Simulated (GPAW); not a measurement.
# Cutoff, mesh and smearing for S/Ti(0001), part 2 of 2

Aim: the settings at which the work function of S/Ti(0001) stops moving.

GPAW 26.7.0; GPAW, PAW setups; slab in vacuum.

So far, upper work function (eV): 5.86 in steps 2, 3 and 6.

### 9. K mesh 18×18: kpts = [18, 18]

The mesh in the plane samples the bands: a metal's Fermi level needs it dense, and band edges must lie on it.

File run.py:

```python
import json
import numpy as np
from ase import Atoms
from gpaw import GPAW, PW

slab = Atoms(
    ['Ti', 'Ti', 'Ti', 'Ti', 'S'],
    positions=[
        [2.95000, 1.70318, 8.00000],
        [0.00000, 0.00000, 10.34230],
        [2.95000, 1.70318, 12.69087],
        [-0.00000, 0.00000, 15.05417],
        [2.95000, 1.70318, 16.68079]],
    cell=[[2.95, 0.0, 0.0], [1.475, 2.55477, 0.0], [0.0, 0.0, 25.22723]],
    pbc=[True, True, False])

slab.calc = GPAW(mode=PW(400), xc='PBE', kpts={'size': (18, 18, 1), 'gamma': True},
                 occupations={'name': 'fermi-dirac', 'width': 0.1}, nbands='140%',
                 convergence={'density': 1e-05}, maxiter=200,
                 poissonsolver={'dipolelayer': 'xy'},
                 symmetry={'tolerance': 1e-3}, txt='slab.txt')
result = {}
energy = slab.get_potential_energy()
fermi = slab.calc.get_fermi_level()
v = slab.calc.get_electrostatic_potential().mean((0, 1)) - fermi
n = slab.calc.get_pseudo_density().mean((0, 1))
L = slab.cell[2, 2]
z = np.arange(len(v)) * L / len(v)
low, high = slab.positions[:, 2].min(), slab.positions[:, 2].max()
below, above = np.interp([low - 5.8, high + 5.8], z, v)
slopes = [np.interp(x, z, np.gradient(v, z)) for x in (low - 5.8, high + 5.8)]
eps = np.array([[slab.calc.get_eigenvalues(k, s) for k in range(len(slab.calc.get_ibz_k_points()))]
                for s in range(slab.calc.get_number_of_spins())]) - fermi
top, bottom = eps[eps < 0].max(), eps[eps > 0].min()
dipole = slab.get_dipole_moment()[2]
print(f'energy {energy:.4f} eV, Fermi level {fermi:.4f} eV, dipole {dipole:.5f} e A')
print(f'potential 5.8 A off the faces, from the Fermi level: lower {below:.4f} eV, upper {above:.4f} eV')
print(f'slope of the potential there: lower {slopes[0]:.5f}, upper {slopes[1]:.5f} eV/A')
print(f'nearest levels on the mesh: {top:.4f} and {bottom:.4f} eV')
print('magnetic moment', round(slab.get_magnetic_moment(), 3))
result.update(energy=energy, fermi=fermi, dipole=dipole, below=below, above=above, slopes=slopes, edges=[top, bottom],
              z=z.tolist(), v=v.tolist(), n=n.tolist(), positions=slab.positions.tolist(),
              forces=slab.get_forces(apply_constraint=False).tolist(), moments=slab.get_magnetic_moments().tolist())
json.dump(result, open('result.json', 'w'))
```

The run is started by

```bash
OMP_NUM_THREADS=1 OPENBLAS_NUM_THREADS=1 python run.py
```

The log of the run:

```text
energy -30.5635 eV, Fermi level 0.8969 eV, dipole -0.05935 e A
potential 5.8 A off the faces, from the Fermi level: lower 4.4321 eV, upper 5.8576 eV
slope of the potential there: lower -0.00027, upper 0.00005 eV/A
nearest levels on the mesh: -0.0064 and 0.0204 eV
magnetic moment 0.0
```

Run time: 2.6 min. Hardware: 1 thread of Intel Xeon Platinum 8488C (Sapphire Rapids), shared host; peak memory 0.26 GiB.

This step gave:

```
levels nearest the Fermi level on the mesh : -0.006396, 0.02037 eV from the Fermi level
upper work function                        : 5.858 eV
lower work function                        : 4.432 eV
```

The electrostatic potential energy of an electron (without an applied field's), less the Fermi level, planar mean by z:

```csv
z (Å),"electrostatic potential energy of an electron (without an applied field's), less the Fermi level, planar mean (eV)"
0.0,5.15
0.5,4.43
1.0,4.43
1.5,4.43
2.0,4.43
2.5,4.43
3.0,4.43
3.5,4.43
4.0,4.43
4.5,4.41
5.0,4.36
5.5,4.21
6.0,3.78
6.5,2.53
7.0,-0.751
7.5,-9.46
8.0,-19.6
8.5,-8.88
9.0,-0.734
9.5,-2.14
10.0,-13.3
10.5,-17.9
11.0,-5.31
11.5,-0.424
12.0,-4.59
12.5,-17.2
13.0,-14.1
13.5,-2.51
14.0,-0.388
14.5,-7.41
15.0,-19.2
15.5,-10.6
16.0,-4.94
16.5,-18.5
17.0,-12.2
17.5,1.48
18.0,4.97
18.5,5.68
19.0,5.82
19.5,5.85
20.0,5.86
20.5,5.86
21.0,5.86
21.5,5.86
22.0,5.86
22.5,5.86
23.0,5.86
23.5,5.86
24.0,5.86
24.5,5.86
25.0,5.59
```

The upper face's work function is 5.858 eV, against 5.858 eV in the first plane-wave PBE run at this geometry.

### 10. Scheme Fermi-Dirac, smearing 0.01

Smearing changes the occupations near the Fermi level, and with them the level itself. Smearing helps the SCF of a metal converge, but it blurs occupations at band edges near the Fermi level.

run.py, as its differences from that of step 9:

```diff
@@ -16,4 +16,4 @@
 
-slab.calc = GPAW(mode=PW(400), xc='PBE', kpts={'size': (18, 18, 1), 'gamma': True},
-                 occupations={'name': 'fermi-dirac', 'width': 0.1}, nbands='140%',
+slab.calc = GPAW(mode=PW(400), xc='PBE', kpts={'size': (12, 12, 1), 'gamma': True},
+                 occupations={'name': 'fermi-dirac', 'width': 0.01}, nbands='140%',
                  convergence={'density': 1e-05}, maxiter=200,
```

The log of the run:

```text
energy -30.5641 eV, Fermi level 0.8465 eV, dipole -0.05687 e A
potential 5.8 A off the faces, from the Fermi level: lower 4.5558 eV, upper 5.9218 eV
slope of the potential there: lower -0.00029, upper 0.00005 eV/A
nearest levels on the mesh: -0.0104 and 0.0075 eV
magnetic moment 0.0
```

Elapsed: 94 s, on 1 thread; peak memory 0.22 GiB.

This step gave:

- dipole along the normal: -0.05687 e·Å
- levels nearest the Fermi level on the mesh: -0.01044, 0.007531 eV from the Fermi level
- upper work function: 5.922 eV
- lower work function: 4.556 eV

Electrostatic potential energy of an electron (without an applied field's), less the Fermi level, planar mean against z:

```csv
z (Å),"electrostatic potential energy of an electron (without an applied field's), less the Fermi level, planar mean (eV)"
0.0,5.24
0.5,4.56
1.0,4.56
1.5,4.56
2.0,4.56
2.5,4.56
3.0,4.56
3.5,4.55
4.0,4.55
4.5,4.53
5.0,4.48
5.5,4.32
6.0,3.86
6.5,2.56
7.0,-0.810
7.5,-9.55
8.0,-19.6
8.5,-8.88
9.0,-0.730
9.5,-2.15
10.0,-13.3
10.5,-18.0
11.0,-5.35
11.5,-0.451
12.0,-4.60
12.5,-17.2
13.0,-14.1
13.5,-2.52
14.0,-0.412
14.5,-7.42
15.0,-19.2
15.5,-10.6
16.0,-4.85
16.5,-18.4
17.0,-12.1
17.5,1.55
18.0,5.04
18.5,5.75
19.0,5.88
19.5,5.91
20.0,5.92
20.5,5.92
21.0,5.92
21.5,5.92
22.0,5.92
22.5,5.92
23.0,5.92
23.5,5.92
24.0,5.92
24.5,5.92
25.0,5.67
```

The upper face's work function is 5.922 eV, against 5.858 eV in the first plane-wave PBE run at this geometry.

### 11. The ladder

Times are for 1 thread of Intel Xeon Platinum 8488C (Sapphire Rapids), shared host. The runs compared:

```csv
no.,run,upper work function (eV),lower work function (eV),time,memory (GiB)
1,pw,5.858,4.434,98 s,0.22
2,cutoff 700,5.857,4.431,3.4 min,0.37
3,k mesh 18×18,5.858,4.432,2.6 min,0.26
4,"scheme Fermi-Dirac, smearing 0.01",5.922,4.556,94 s,0.22
```

### 12. Without the dipole layer

The dipole layer is taken out and the cell repeats along the normal.

run.py, as its differences from that of step 10:

```diff
@@ -14,8 +14,7 @@
     cell=[[2.95, 0.0, 0.0], [1.475, 2.55477, 0.0], [0.0, 0.0, 25.22723]],
-    pbc=[True, True, False])
+    pbc=[True, True, True])
 
 slab.calc = GPAW(mode=PW(400), xc='PBE', kpts={'size': (12, 12, 1), 'gamma': True},
-                 occupations={'name': 'fermi-dirac', 'width': 0.01}, nbands='140%',
+                 occupations={'name': 'fermi-dirac', 'width': 0.1}, nbands='140%',
                  convergence={'density': 1e-05}, maxiter=200,
-                 poissonsolver={'dipolelayer': 'xy'},
                  symmetry={'tolerance': 1e-3}, txt='slab.txt')
```

The log of the run:

```text
energy -30.5678 eV, Fermi level 0.9460 eV, dipole -0.11380 e A
potential 5.8 A off the faces, from the Fermi level: lower 4.8140 eV, upper 5.3500 eV
slope of the potential there: lower -0.10854, upper -0.10829 eV/A
nearest levels on the mesh: -0.0070 and 0.0247 eV
magnetic moment 0.0
```

Run time: 86 s. Hardware: 1 thread; peak memory 0.22 GiB.

The run finished. A setting was moved off its sound value on purpose, so it serves as a test and not as the result.

The fault put into the input: no dipole layer on a slab with a dipole, so the vacuum potential tilts and no work function is defined (dipole = false and pbc_z = true).

Side by side:

```csv
quantity,this run,sound run,difference
dipole along the normal (e·Å),-0.11380,-0.059304,-0.0545
```

One result that differs is the dipole along the normal, -0.114 e·Å against -0.0593 e·Å.

### 13. Side by side

Results and costs are gathered.

This step: comparison of work functions, dipole and cost (GPAW 26.7.0).

Ladder, by row:

```csv
step,code,"work function, upper (eV)","work function, lower (eV)",dipole (e Å),wall time (s),peak memory (GiB),threads
pw,GPAW,5.858,4.434,-0.0593,97.84,0.22,1
ecut200,GPAW,5.887,4.474,-0.05824,44.31,0.15,1
ecut300,GPAW,5.858,4.44,-0.05913,61.92,0.18,1
ecut700,GPAW,5.857,4.431,-0.05935,205.9,0.37,1
k4,GPAW,5.757,4.373,-0.0576,40.53,0.18,1
k7,GPAW,5.861,4.441,-0.05912,62.56,0.18,1
k18,GPAW,5.858,4.432,-0.05935,158.2,0.26,1
smear,GPAW,5.922,4.556,-0.05687,94.4,0.22,1
nodip,GPAW,-,-,-0.1138,85.6,0.22,1
```

### 14. Summary of results

```json
{"work function, upper and lower face": "5.858 and 4.434 eV", "dipole along the normal": "-0.0593 e Å"}
```

**Reading.** With plane waves and PBE the work function is 5.86 eV on the upper face and 4.43 eV on the lower. The two faces differ by 1.4 eV, the step that the slab's dipole makes (e p/(ε0 A) gives 1.4 eV), so the dipole layer is needed. The other smearing (Fermi-Dirac of 0.01 eV in place of Fermi-Dirac of 0.1) moves the two faces by 0.064 and 0.12 eV on the same mesh; a mesh is converged only for its smearing. Over the sound runs of the table the upper face's work function spans 5.857 (ecut700) to 5.922 eV (smear). The cell of 7.54 Å² holds one S, started on one chosen site; other sites and coverages weren't tried. The runs had no spin polarisation, so a magnetic state, which thin layers of d-metal atoms can have, wasn't tested. The in-plane lattice was kept as typed, which isn't the functional's own and leaves some strain; spin-orbit coupling and temperature are left out.

[Logs are printed without paths, hosts, clocks, repeated set-up lines and the standing remarks that a program may print on its own settings, such as how far it seeks lower states.]

[Hosts, paths, dates, database ids (printed as entryN), source tags and the programs' standing remarks are cut or masked in the printed files.]
